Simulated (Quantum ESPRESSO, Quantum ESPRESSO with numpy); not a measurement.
# SnCl2 (invented, CdI2 type): Seebeck coefficient, 900 K against p-type doping, fitted and tested on a withheld row

System: SnCl2 (invented, CdI2 type), 1 Sn and 2 Cl in the cell, space group P-3m1. Cell as run: a = 4.172, b = 4.172, c = 6.155 Å, angles 90.0, 90.0, 120.0°, 3 atoms. From the study “Carriers in SnCl2 (invented, CdI2 type)”.

Method: DFT PBEsol, scalar-relativistic, plane waves, PseudoDojo norm-conserving pseudopotentials (Quantum ESPRESSO 7.5). Settings shared by all rows: cutoff 72 Ry. Semilocal functionals usually give gaps that are too small, and light masses that are too light along with them. Spin–orbit coupling is left out, which can shift and split bands of the heavier elements. The structure was built on a prototype and is not known to exist; its stability against other structures was not tested. If the crystal is layered, the relaxed spacing and all that follows from it lack the dispersion forces that bind the layers.

Mean of the diagonal.

Computed values, one withheld:

```
p-type doping (cm⁻³)  Seebeck coefficient, 900 K (μV/K)
            1.000e17                              977.4
            1.000e18                              779.1
            3.000e18                              684.5
            1.000e19                                  ?
            3.000e19                              486.7
            1.000e20                              384.5
            3.000e20                              294.0
            1.000e21                              202.2
```

Q: What Seebeck coefficient, 900 K should the row at p-type doping = 1.000e19 cm⁻³ hold? Fit a suitable law to the other rows.

**Law.** For a non-degenerate semiconductor the Seebeck coefficient moves by (k/e) ln 10 = 198 μV/K for each decade of carriers, a straight line in log10 n. Only rows with |S| over 200 μV/K (a picked bound, near the onset of degeneracy) and past any maximum of |S| are used. In symbols, S = c0 + c1 log10 n, with Seebeck coefficient, 900 K in μV/K.

**Fit.** Least squares on 7 rows: the means are 19.2044 for log10 n and 544.057 for the value; the sums about the means are Sxx = 12.39 and Sxy = -2415.15. So c1 = Sxy/Sxx = -194.926 and c0 = 544.057 − c1 × 19.2044 = 4287.5.

```
p-type doping (cm⁻³)  log10 n  computed     fit  computed − fit
            1.000e17       17     977.4  973.76            3.64
            1.000e18       18     779.1  778.83            0.27
            3.000e18   18.477     684.5  685.85           -1.35
            3.000e19   19.477     486.7  490.93           -4.23
            1.000e20       20     384.5  388.98           -4.48
            3.000e20   20.477     294.0  296.00           -2.00
            1.000e21       21     202.2  194.05            8.15
```

The slope is -195 μV/K a decade, 98 % of the non-degenerate 198.

**Prediction.** At p-type doping = 1.000e19 cm⁻³, log10 n = 19, so the law predicts 583.91 μV/K. The computed value is 580.9 μV/K, 3.01 below the prediction (0.5 % of it). The row lies between fitted rows, so this is an interpolation. The miss is smaller than the rms residual of the fit, 4.20.

Wall times in the study that this comes from, which may hold more runs than are used here (Quantum ESPRESSO's pw.x, PBEsol, SnCl2, 3 atoms, cutoff 72 Ry), all on 4 MPI ranks of Arm Neoverse V1, shared host:

| run | k-mesh | dense mesh | runs | wall time |
| --- | --- | --- | --- | --- |
| SCF | 6×6×4 | – | 1 | 9.9 s |
| cell relaxation | 9×9×4 | – | 1 | 7.1 min |
| SCF | 9×9×4 | – | 1 | 27 s |
| states at fixed density | 18×18×10 | 18×18×10 | 1 | 2.6 min |
| bands at fixed density | – | – | 2 | 39 to 48 s each |

Each time is that of one step. Some steps read the files of earlier runs, which need not all be listed here.

[Launcher and loader lines and one remark on files are left out of these logs.]

[Logs are printed without paths, hosts, clocks, repeated set-up lines and the standing remarks that a program may print on its own settings, such as how far it seeks lower states.]

[Hosts, paths, dates, database ids (printed as entryN), source tags and the programs' standing remarks are cut or masked in the printed files.]
